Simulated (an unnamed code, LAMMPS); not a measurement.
# Glassy 68GeO2-29SrO-3Gd2O3 (mol %) (105 atoms): a short ab initio trajectory, part 3 of 3

How do the atoms of glassy 68GeO2-29SrO-3Gd2O3 (mol %) (105 atoms) move, and what local order do they keep?

unnamed code; Kohn-Sham DFT, PBE, PAW (set soft_2), plane waves.

The cell: 26 Ge, 11 Sr, 2 Gd and 66 O. The quench rate of 20 K/ps is orders of magnitude faster than experiment. The starting topology of bonds comes from the classical model. Without a Hubbard term or exact exchange, open shells on Gd are likely too delocalised. Sampling is at Γ alone, for a cell whose shortest periodic width is 11 Å.

So far, density (g/cm³): step 4 (local order late in the run) 4.74.

**5. Single point at the last frame (continued)**

Spin density in the bc plane at fractional x = 0.168, with atoms of Ge and Gd and O within 0.2 Å of it.

Ten even steps from '0' (-8.46 × 1e0 e/Å³) to '9' (0.00 × 1e0 e/Å³), each cell a mean:
```
99999999999999999999999999999999
99999999999999999999999999999999
99999999999999999999999999999999
99999999999999999999999999999999
99999999999999999999999999999999
99999999999999999999999999999999
99999999999999999999999999999999
99999999999999999999999999999999
99999999999999999999999999999999
99999999999999999999999999999999
99999999999999999999999999999999
99999999999999999999999999999999
99999999999999999999999999999999
99999999999999999999999999999999
99999999999999999999999999999999
99999999999999999999999999997227
99999999999999999999999999996007
99999999999999999999999999999889
99999999999999999999999999999999
99999999999999999999999999999999
99999999999999999999999999999999
99999999999999999999999999999999
99999999999999999999999999999999
99999999999999999999999999999999
```
Columns run along b (11.4 Å), rows up along c (11.4 Å). Atoms in or near the plane, at fractional coordinates: Ge at (0.93, 0.65), Ge at (0.61, 0.88), Gd at (0.93, 0.32), O at (0.47, 0.92), O at (0.58, 0.54), O at (0.29, 0.75), O at (0.19, 0.95), O at (0.20, 0.50).

Valence density in the bc plane at fractional x = 0.168, with atoms of Ge and Gd and O within 0.2 Å of it. It is the smooth field of the valence electrons, not physical close to the nuclei.

Ten steps, logarithmic in the rise over the least value, from '_' (0 e/Å³) to '@' (28 e/Å³), each cell a mean:
```
..____..--****++::________::====--..............______..::------
..____..--++**++::______..==****++----++++::..________..::----::
______..::----::..______..--++**==--**@@@@++..________..........
__________..................::::::::==####--..____..::--::..____
____________..::--==--::..________....::::..____..--++**++::..__
__....______..--++**++--..______________________..--++**++--..__
..::::::..__..::==++++--..________________________..--------::::
::----::..____..::::::..____________________________..::==%%%%==
::::......__________________________..________________..++@@@@++
..________........______________..--==--::____________..--++++::
________..--====::..__________..::++****--..__________..----::..
________::++****==..____________::++**++--..__________::====--..
________::==**++--..____________..::----..____________::------..
________..::::::..____________________________________....::....
..__________......__________________________......____..--====--
--..________........______________________..::::::....--++####++
--..________..::--==--..__________________..::--::....--**####**
::__________..--++**==::____________________......____::==++++==
____________..::==++==::______________........________..::::::..
______________..::::....____________::--==--::........::::::..__
______________________......________::==++==::........::--::..__
______________________......________..----::....____....::..____
______________________....______________....____________......__
________..----::..__________....____________....________..::::..
```
Columns run along b (11.4 Å), rows up along c (11.4 Å). Atoms in or near the plane, at fractional coordinates: Ge at (0.93, 0.65), Ge at (0.61, 0.88), Gd at (0.93, 0.32), O at (0.47, 0.92), O at (0.58, 0.54), O at (0.29, 0.75), O at (0.19, 0.95), O at (0.20, 0.50).

Mean intrinsic-atomic-orbital charges: Gd +1.06, Ge +1.43, O -0.89, Sr +1.78 e. The cell holds a total moment of 0 μB, from site moments of up to 6.8 μB that point both ways; no search proves this magnetic order the lowest. The largest share in the top eV of filled states is O p (96 % of the projected weight), and in the lowest eV of empty states Gd f (60 % of the projected weight).

Local excerpt of 13 atoms (numbers count through the whole input) about O61, which has 2 bonded neighbours where the commonest count for O is 3; x, y, z are measured from there.

| atom | x | y | z | distance (Å) | bonds | intrinsic-atomic-orbital charge (e) | moment (μB) | Fx | Fy | Fz (eV/Å) |
| --- | --- | --- | --- | --- | --- | --- | --- | --- | --- | --- |
| O61 | 0.00 | 0.00 | 0.00 | 0.00 | 2 | -0.84 | 0.00 | 1.73 | 1.07 | -0.30 |
| Ge18 | -1.15 | 0.32 | 1.22 | 1.71 | 4 | 1.52 | 0.00 | -0.41 | -1.85 | 2.52 |
| Ge22 | 0.28 | -1.35 | -1.10 | 1.76 | 4 | 1.47 | 0.00 | 1.24 | -0.63 | 1.17 |
| O101 | -0.98 | -2.28 | -0.34 | 2.51 | 2 | -0.81 | 0.00 | -1.04 | -2.65 | -1.07 |
| O50 | -0.37 | 1.77 | 1.83 | 2.57 | 3 | -0.86 | 0.00 | -0.43 | 1.85 | 0.21 |
| O88 | -0.50 | -0.67 | -2.51 | 2.65 | 3 | -0.87 | 0.00 | 0.21 | -0.62 | -0.81 |
| O59 | -2.80 | 0.15 | 0.69 | 2.89 | 3 | -0.86 | 0.00 | -1.92 | 0.76 | -1.30 |
| O83 | 2.04 | -1.76 | -1.07 | 2.90 | 3 | -1.17 | 0.00 | -3.20 | 0.67 | -0.03 |
| O66 | -1.28 | -0.74 | 2.74 | 3.12 | 2 | -0.84 | 0.00 | -0.06 | 0.79 | -0.92 |
| Ge14 | -0.57 | 1.04 | -3.02 | 3.25 | 4 | 1.33 | 0.00 | -0.95 | 1.29 | -1.25 |
| O90 | 2.96 | 1.28 | 0.85 | 3.33 | 3 | -0.91 | 0.00 | 1.12 | 0.05 | 0.13 |
| O81 | -0.54 | 2.65 | -2.17 | 3.46 | 4 | -1.00 | 0.00 | -0.03 | -1.03 | -0.46 |
| Sr34 | 3.34 | -1.06 | 0.68 | 3.57 | 6 | 1.79 | 0.00 | -0.06 | -0.93 | 1.37 |

The column of bonds counts only the pairs O-Ge within 2.27 Å, O-Sr within 3.23 Å, O-Gd within 3.07 Å; other neighbours, such as metal atoms beside each other in a compound, aren't counted, and periodic images can show an atom twice.

**6. Results**

```
mean temperature, second half                    : 775.6 K
temperature swing, second half                   : 64.48 K
free energy per atom                             : -1969.5491 eV/atom
pressure                                         : 1.221 GPa
r.m.s. force component                           : 1.196 eV/Å
gap (highest filled to lowest empty level) : 1.368 eV
wall time of the 2 DFT runs                      : 7.2 min
```

In words: Over the second half of 56 fs the temperature averages 776 K, rising from about 696 to 853 K (means over the first and last quarter of that half). The count of bonds goes from 204 in the first frame to 211 in the last, by one set of cutoffs: 1 pairs passed out of them and 8 came within. The run spans 0.06 ps, too short for its means to be equilibrium values. With the cutoffs above, 50 % of Gd atoms have 6 and as many 7, 54 % of Ge atoms have 4, 58 % of O atoms have 3 and 36 % of Sr atoms have 7 and as many 8 bonded neighbours. Counting bonds to Ge alone, not to Gd, 77 % of the oxygens join two of these atoms and 23 % one. The highest filled and lowest empty levels differ by 1.37 eV (at Γ alone); a semilocal functional tends to put such gaps too low. In a disordered cell it changes from sample to sample, and tail or defect levels can set it.

The cell holds a total moment of 0 μB, from site moments of up to 6.8 μB that point both ways; no search proves this magnetic order the lowest.

Caveats: The starting topology of bonds comes from the classical model; in DFT 1 of its 204 bonded pairs passed out of the cutoffs and 8 came within them. The run was spin polarised, started with 1 moments up and 1 down in a pattern of our own, ending at 0.0 μB in the cell; that starting order needn't be the real material's, and it bears on forces, charges and levels. The pressure of a single frame lacks the kinetic term, about 0.76 GPa here.

Measured cost of this study's runs, whether or not they are used above (Sr11Gd2Ge26O66, 105 atoms), on shared hosts:

| program | run | level | k-mesh | cutoff | hardware | wall time |
| --- | --- | --- | --- | --- | --- | --- |
| unnamed code | dynamics of 56 steps | PBE, spin-polarised | 1×1×1 | 420 eV | 8 threads of AMD EPYC 9R45 (Zen 5) | 6.8 min |
| unnamed code | SCF and DOS | PBE, spin-polarised | 1×1×1 | 420 eV | 8 threads of AMD EPYC 9R45 (Zen 5) | 25 s |

[Logs are printed without paths, hosts, clocks, repeated set-up lines and the standing remarks that a program may print on its own settings, such as how far it seeks lower states.]

[Hosts, paths, dates, database ids (printed as entryN), source tags and the programs' standing remarks are cut or masked in the printed files.]
